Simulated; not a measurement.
## Wurtzite SiC, size series (72 atoms) under strain

Aim: relax wurtzite SiC, size series (72 atoms), then change its volume and shape to read moduli from the stress.

Method: Kohn-Sham DFT, PBE, PAW (set soft_2), plane waves.

**1. The starting structure**

The cell holds 72 atoms: 36 Si and 36 C. Cell: a = 9.228 Å, b = 9.228 Å, c = 10.096 Å, α = 90.0°, β = 90.0°, γ = 120.0°. It derives from SiC (wurtzite), repeated 3×3×2. Wurtzite SiC (a = 3.076 Å, c = 5.048 Å), 3 x 3 x 2 conventional cells; every coordinate displaced by a Gaussian of 0.08 Å.

Limits known from the start: Only the Γ point is sampled.

**2. Single point at the start**

The forces at the start show how far the geometry lies from a minimum of this functional.

Contents of input.yaml:

```yaml
crystal:
  lattice:
    - [9.228, 0.0, 0.0]
    - [-4.614, 7.99168, 0.0]
    - [0.0, 0.0, 10.096]
  atoms:
    - { symbol: Si, position: [0.012, 0.0042, 0.00204] }
    - { symbol: C, position: [0.10497, 0.22815, 0.06488] }
    - { symbol: Si, position: [0.10923, 0.22773, 0.25402] }
    - { symbol: C, position: [0.00668, 0.00912, 0.30757] }
    - { symbol: Si, position: [0.00132, 0.00575, 0.49234] }
    - { symbol: C, position: [0.12199, 0.22921, 0.56027] }
    - { symbol: Si, position: [0.12828, 0.2479, 0.75154] }
    - { symbol: C, position: [0.00224, 0.00475, 0.81427] }
    - { symbol: Si, position: [0.01791, 0.33782, 0.01031] }
    - { symbol: C, position: [0.1237, 0.54367, 0.06461] }
    - { symbol: Si, position: [0.11029, 0.54722, 0.25338] }
    - { symbol: C, position: [0.00122, 0.33072, 0.31816] }
    - { symbol: Si, position: [0.00326, 0.34869, 0.50632] }
    - { symbol: C, position: [0.10084, 0.55713, 0.55802] }
    - { symbol: Si, position: [0.09578, 0.54937, 0.75984] }
    - { symbol: C, position: [0.00753, 0.34749, 0.82131] }
    - { symbol: Si, position: [0.994, 0.68191, 7.0e-05] }
    - { symbol: C, position: [0.0763, 0.86792, 0.06232] }
    - { symbol: Si, position: [0.1054, 0.88752, 0.26758] }
    - { symbol: C, position: [0.99471, 0.66873, 0.30716] }
    - { symbol: Si, position: [0.01432, 0.68435, 0.49381] }
    - { symbol: C, position: [0.10294, 0.86271, 0.57335] }
    - { symbol: Si, position: [0.09872, 0.88746, 0.73754] }
    - { symbol: C, position: [0.98918, 0.67202, 0.81957] }
    - { symbol: Si, position: [0.3348, 0.00434, 0.98921] }
    - { symbol: C, position: [0.46227, 0.21284, 0.06101] }
    - { symbol: Si, position: [0.42234, 0.21016, 0.25922] }
    - { symbol: C, position: [0.33691, 0.01547, 0.32213] }
    - { symbol: Si, position: [0.31044, 0.98949, 0.50116] }
    - { symbol: C, position: [0.45468, 0.2369, 0.57509] }
    - { symbol: Si, position: [0.46069, 0.2447, 0.76492] }
    - { symbol: C, position: [0.34898, 0.00601, 0.81649] }
    - { symbol: Si, position: [0.32703, 0.35219, 0.99906] }
    - { symbol: C, position: [0.4378, 0.55488, 0.07179] }
    - { symbol: Si, position: [0.42854, 0.5527, 0.26833] }
    - { symbol: C, position: [0.33216, 0.33752, 0.30774] }
    - { symbol: Si, position: [0.32025, 0.32852, 0.48724] }
    - { symbol: C, position: [0.43936, 0.5622, 0.5629] }
    - { symbol: Si, position: [0.44083, 0.5539, 0.75975] }
    - { symbol: C, position: [0.31363, 0.33213, 0.79935] }
    - { symbol: Si, position: [0.33595, 0.67132, 0.99622] }
    - { symbol: C, position: [0.45577, 0.90605, 0.05989] }
    - { symbol: Si, position: [0.45065, 0.8974, 0.24723] }
    - { symbol: C, position: [0.32074, 0.66446, 0.32433] }
    - { symbol: Si, position: [0.35075, 0.67136, 0.49846] }
    - { symbol: C, position: [0.46364, 0.87344, 0.56827] }
    - { symbol: Si, position: [0.46843, 0.90059, 0.75498] }
    - { symbol: C, position: [0.33146, 0.65398, 0.81792] }
    - { symbol: Si, position: [0.66032, 0.9967, 0.99071] }
    - { symbol: C, position: [0.77402, 0.20299, 0.05285] }
    - { symbol: Si, position: [0.77731, 0.2193, 0.25619] }
    - { symbol: C, position: [0.67287, 0.00608, 0.30276] }
    - { symbol: Si, position: [0.66802, 0.02476, 0.50038] }
    - { symbol: C, position: [0.79385, 0.22743, 0.56958] }
    - { symbol: Si, position: [0.76607, 0.21024, 0.75684] }
    - { symbol: C, position: [0.67166, 0.99944, 0.81428] }
    - { symbol: Si, position: [0.66304, 0.33452, 0.99923] }
    - { symbol: C, position: [0.76356, 0.55367, 0.05655] }
    - { symbol: Si, position: [0.76936, 0.54765, 0.25362] }
    - { symbol: C, position: [0.66064, 0.33104, 0.30862] }
    - { symbol: Si, position: [0.66313, 0.33164, 0.5] }
    - { symbol: C, position: [0.78164, 0.55802, 0.57028] }
    - { symbol: Si, position: [0.77633, 0.56092, 0.75851] }
    - { symbol: C, position: [0.66218, 0.32206, 0.81191] }
    - { symbol: Si, position: [0.6626, 0.66254, 0.00228] }
    - { symbol: C, position: [0.78368, 0.89687, 0.06648] }
    - { symbol: Si, position: [0.77878, 0.89204, 0.24213] }
    - { symbol: C, position: [0.67658, 0.67135, 0.31052] }
    - { symbol: Si, position: [0.65308, 0.64413, 0.51422] }
    - { symbol: C, position: [0.76855, 0.88468, 0.56823] }
    - { symbol: Si, position: [0.77095, 0.87085, 0.7613] }
    - { symbol: C, position: [0.66739, 0.66092, 0.82235] }
kpoints:
  mp_grid: { grid: [1, 1, 1] }
hamiltonian:
  xc: pbe
scf:
  occupations: { method: fixed }
output:
  forces: true
```

Launch:

```console
$ dft run input.yaml --threads 4 --pin off --max-ram 8192MiB --backend cpu --events-out ev --progress --plain --runs-dir out
```

Numbers of over 12 decimals in the logs are rounded to 6 here.

The program printed:

```text
[...]
Pseudopotentials: kind: paw
Pseudopotential: Si, paw, valence charge 4, recommended cutoff 420 eV (normal), Si.paw
Pseudopotential: C, paw, valence charge 4, recommended cutoff 420 eV (normal), C.paw
[... 5 lines on functional and potentials left out ...]
Crystal: 72 atoms, lattice volume = 744.552 Å³
Basis set: ecut = 420 eV, 14493 PW (Γ), exchange–correlation on 128×128×144 points (8 copies of the dense FFT grid, shifted against one another)
Bands: 216, of which v1, the nominal top of the filled ones, is band 144 counted from 1 (143 counted from 0)
Symmetry: 1 space group operations
Space group: P1 (ITA 1), of the structure as read, at distance tolerance 9.1e-5 Å
k-points: 1
[... 5 lines on functional and potentials left out ...]
Initial density: superposition of atomic densities (neutral atoms: chi_scale 0, normalization atom), corrected by the library's trained network
Initial wavefunctions: pseudopotential atomic-orbital guess
[...]
SCF iter   1: F=—  HF=-31908.630873 eV  |F-HF|=—  |Δ(HF+E_count)|=         —  Δρ=7.27e-3  dr2=3.75e-1  ethr=1.77e-3  ⟨swp⟩=5.0  Hψ=759  notcnv=0  defer=70
preconditioner: auto → Resta (q_TF=auto, 2.329 Å⁻¹)  ε∞=5.0  [insulator: Δε(μ)=1.414 eV  Ē_g=11.544 eV  n_scr=156 (ndim 8)  ℏωp=23.1 eV  f_vac=0.000  ε∞_Penn≈5.0]
SCF iter   2: F=—  HF=-31908.561887 eV  |F-HF|=—  |Δ(HF+E_count)|=   6.90e-2  Δρ=3.58e-3  dr2=6.51e-2  ethr=1.30e-4  ⟨swp⟩=2.0  Hψ=294  notcnv=0  defer=70
SCF iter   3: F=—  HF=-31908.556069 eV  |F-HF|=—  |Δ(HF+E_count)|=   5.82e-3  Δρ=9.51e-4  dr2=5.13e-3  ethr=2.26e-5  ⟨swp⟩=3.0  Hψ=277  notcnv=0  defer=38
automatic band count: iteration 3 solves 184 bands in place of 216: the levels show a gap, and the empty bands left out lie too high to hold charge; the band table lists the bands solved (type scf.n_extra_bands for more)
SCF iter   4: F=—  HF=-31908.556601 eV  |F-HF|=—  |Δ(HF+E_count)|=   5.32e-4  Δρ=1.89e-4  dr2=2.57e-4  ethr=1.78e-6  ⟨swp⟩=2.0  Hψ=263  notcnv=0  defer=38
SCF iter   5: F=—  HF=-31908.556667 eV  |F-HF|=—  |Δ(HF+E_count)|=   6.61e-5  Δρ=6.73e-5  dr2=3.99e-5  ethr=8.93e-8  ⟨swp⟩=2.0  Hψ=290  notcnv=0  defer=33
SCF iter   6: F=—  HF=-31908.557666 eV  |F-HF|=—  |Δ(HF+E_count)|=   9.99e-4  Δρ=1.76e-5  dr2=2.27e-6  ethr=1.39e-8  ⟨swp⟩=2.0  Hψ=310  notcnv=0  defer=33
SCF iter   7: F=—  HF=-31908.557668 eV  |F-HF|=—  |Δ(HF+E_count)|=   1.41e-6  Δρ=4.30e-6  dr2=1.60e-7  ethr=7.90e-10  ⟨swp⟩=2.0  Hψ=296  notcnv=0  defer=33
SCF iter   8: F=-31908.557668 eV  HF=-31908.557668 eV  |F-HF|=7.49e-9  |Δ(HF+E_count)|=   5.82e-8  Δρ=1.57e-6  dr2=2.15e-8  ethr=3.47e-11  ⟨swp⟩=4.0  Hψ=586  notcnv=0
SCF 1 converged in 8 iterations: F = -31908.557668 eV  dr2 = 2.15e-8
[...]
SCF converged after 8 iterations
Free energy (F): -31908.557668 eV
Harris-Foulkes:  -31908.557668 eV  (|F-HF|=7.49e-9)
Internal energy: -31908.557668 eV  (E = F + TS)
E sigma→0 (E₀):  -31908.557668 eV
Fermi energy:    10.145835 eV
--- Per-component energies (eV) ---
[...]
Σ components = -31908.557668   (vs F -31908.557668, Δ=0.00e0)
--- Forces (eV/Å), atoms counted from 1 ---
  atom   1  Si    -3.39545682     0.41015057    -0.67766557
  atom   2  C      5.35397004    -2.53315256     1.30690281
  atom   3  Si     0.39613096    -0.33471965    -1.04530262
  atom   4  C     -0.68135732    -0.69778275     0.88151997
[...]
atom  72  C     -2.25963048    -1.01929213    -0.73556109
  max |Σ_I F_I| component: 1.16e-4 eV/Å
```

Wall time 5.7 s (4 threads of Arm Neoverse N1, shared host); peak memory 0.78 GiB; 21 s of CPU time.

The r.m.s. force at the start is 2.6 eV/Å.

**3. Cell and atoms relaxed**

Cell and atoms are freed together, to release stress as well as forces.

Contents of input.yaml:

```yaml
crystal:
  lattice:
    - [9.228, 0.0, 0.0]
    - [-4.614, 7.99168, 0.0]
    - [0.0, 0.0, 10.096]
  atoms:
    [... the 72 atom lines of step 2 ...]
kpoints:
  mp_grid: { grid: [1, 1, 1] }
hamiltonian:
  xc: pbe
scf:
  occupations: { method: fixed }
output:
  forces: true
relax:
  f_tol: 0.05
  max_steps: 150
  cell: {}
```

The program printed:

```text
[...]
Crystal: 72 atoms, lattice volume = 744.552 Å³
Basis set: ecut = 420 eV, 14493 PW (Γ), exchange–correlation on 128×128×144 points (8 copies of the dense FFT grid, shifted against one another)
Bands: 216, of which v1, the nominal top of the filled ones, is band 144 counted from 1 (143 counted from 0)
Symmetry: 1 space group operations
[...]
k-points: 1
[...]
SCF iter   1: F=—  HF=-31908.630874 eV  |F-HF|=—  |Δ(HF+E_count)|=         —  Δρ=7.27e-3  dr2=3.75e-1  ethr=1.77e-3  ⟨swp⟩=5.0  Hψ=759  notcnv=0  defer=70
[...]
SCF iter   8: F=-31908.557668 eV  HF=-31908.557668 eV  |F-HF|=7.50e-9  |Δ(HF+E_count)|=   5.83e-8  Δρ=1.57e-6  dr2=2.15e-8  ethr=3.47e-11  ⟨swp⟩=4.0  Hψ=586  notcnv=0
SCF 1 converged in 8 iterations: F = -31908.557668 eV  dr2 = 2.15e-8
[...]
relax step   1: F+E_penalty+E_count = -31908.55766788 eV  Δ(F+E_penalty+E_count) = +0.000e0 eV  max|allowed force component| = 9.996e0 eV/Å  Δτ_max = 0.0000 Å  P = +11.328 GPa  Ω = 744.552 Å³  (8 SCF iters, dr2 threshold 1.00e-7 eV, accepted)
[...]
relax step   2: F+E_penalty+E_count = -31923.02917635 eV  Δ(F+E_penalty+E_count) = -1.447e1 eV  max|allowed force component| = 4.864e0 eV/Å  Δτ_max = 0.1952 Å  P = +4.733 GPa  Ω = 750.482 Å³  energy of the carried Pulay correction = -1.059e-2 eV  (7 SCF iters, dr2 threshold 7.20e-6 eV, accepted)
[...]
relax step   3: F+E_penalty+E_count = -31928.57483352 eV  Δ(F+E_penalty+E_count) = -5.546e0 eV  max|allowed force component| = 7.483e-2 eV/Å  Δτ_max = 0.1760 Å  P = -0.276 GPa  Ω = 759.464 Å³  energy of the carried Pulay correction = -2.647e-2 eV  (7 SCF iters, dr2 threshold 7.20e-6 eV, accepted)
[...]
relax step   4: F+E_penalty+E_count = -31928.58973644 eV  Δ(F+E_penalty+E_count) = -1.490e-2 eV  max|allowed force component| = 5.599e-3 eV/Å  Δτ_max = 0.0078 Å  P = -0.008 GPa  Ω = 758.428 Å³  energy of the carried Pulay correction = -2.465e-2 eV  (4 SCF iters, dr2 threshold 3.82e-6 eV, accepted)
[...]
relax step   5: F+E_penalty+E_count = -31928.58984802 eV  Δ(F+E_penalty+E_count) = -1.116e-4 eV  max|allowed force component| = 6.370e-4 eV/Å  Δτ_max = 0.0003 Å  P = -0.000 GPa  Ω = 758.407 Å³  energy of the carried Pulay correction = -2.461e-2 eV  (4 SCF iters, dr2 threshold 1.95e-8 eV, accepted)
relax step   6: F+E_penalty+E_count = -31928.62359527 eV  Δ(F+E_penalty+E_count) = -3.375e-2 eV  max|allowed force component| = 5.749e-4 eV/Å  Δτ_max = 0.0000 Å  P = +0.084 GPa  Ω = 758.407 Å³  stress off target by 9.56e-2 GPa  SCF on the basis re-selected at this cell (its energy is not comparable with the rows above)  (4 SCF iters)
[...]
relax step   7: F+E_penalty+E_count = -31928.62312950 eV  Δ(F+E_penalty+E_count) = +4.658e-4 eV  max|allowed force component| = 6.068e-4 eV/Å  Δτ_max = 0.0001 Å  P = -0.000 GPa  Ω = 758.705 Å³  energy of the carried Pulay correction = -5.472e-4 eV  (4 SCF iters, dr2 threshold 2.28e-8 eV, accepted)
[...]
relax step   8: F+E_penalty+E_count = -31928.62312951 eV  Δ(F+E_penalty+E_count) = -4.806e-9 eV  max|allowed force component| = 6.073e-4 eV/Å  Δτ_max = 0.0000 Å  P = -0.000 GPa  Ω = 758.705 Å³  stress off target by 1.08e-3 GPa  SCF on the basis re-selected at this cell (its energy is not comparable with the rows above)  (4 SCF iters)
[...]
SCF converged after 4 iterations
Free energy (F): -31928.623130 eV
[...]
Internal energy: -31928.623130 eV  (E = F + TS)
E sigma→0 (E₀):  -31928.623130 eV
Fermi energy:    9.470794 eV
[...]
Σ components = -31928.623130   (vs F -31928.623130, Δ=0.00e0)
--- Forces (eV/Å), atoms counted from 1 ---
  atom   1  Si     0.00005648     0.00006308    -0.00011593
  atom   2  C      0.00014295    -0.00019744     0.00012990
  atom   3  Si     0.00002607    -0.00001619    -0.00011016
  atom   4  C      0.00007364     0.00000677     0.00017866
[...]
atom  72  C      0.00001964     0.00001496     0.00014820
  max |Σ_I F_I| component: 5.80e-5 eV/Å
--- Stress (GPa, compression-positive) ---
        0.000253       0.000093       0.000037
        0.000093       0.000197       0.000045
        0.000037       0.000045      -0.001078
  P = ⅓ Tr σ = -0.0002 GPa (-0.002 kbar)
--- Relaxed structure (6 steps of the walk, 6 accepted, 2 SCFs on fresh bases) ---
  F+E_penalty+E_count = -31928.62312951 eV   max|allowed force component| = 6.073e-4 eV/Å   (the final SCF, on the basis selected at the relaxed cell)
  cell:  # Å, volume = 758.7047 Å³
    - [9.311085, 1.4676607098827867e-6, 2.1099577136431703e-6]
    - [-4.655541, 8.063635, -2.6256408657066332e-6]
    - [2.308423610418449e-6, -1.9842390638393236e-6, 10.105122]
  atoms:
    - { symbol: Si, position: [-0.000603557, 0.00102654, 0.00297227] }
    - { symbol: C, position: [0.110508, 0.223250, 0.063772] }
    - { symbol: Si, position: [0.110507, 0.223249, 0.252972] }
    - { symbol: C, position: [-0.000604343, 0.00102675, 0.313772] }
[...]
- { symbol: C, position: [0.666062, 0.667693, 0.813772] }
```

It took 41 s on 4 threads; peak memory 0.8 GiB.

The relaxation converged after 6 steps, with a largest force component of 6.1e-4 eV/Å.

[end of part 1 of 3]

[Logs are printed without paths, hosts, clocks, repeated set-up lines and the standing remarks that a program may print on its own settings, such as how far it seeks lower states.]

[Hosts, paths, dates, database ids (printed as entryN), source tags and the programs' standing remarks are cut or masked in the printed files.]
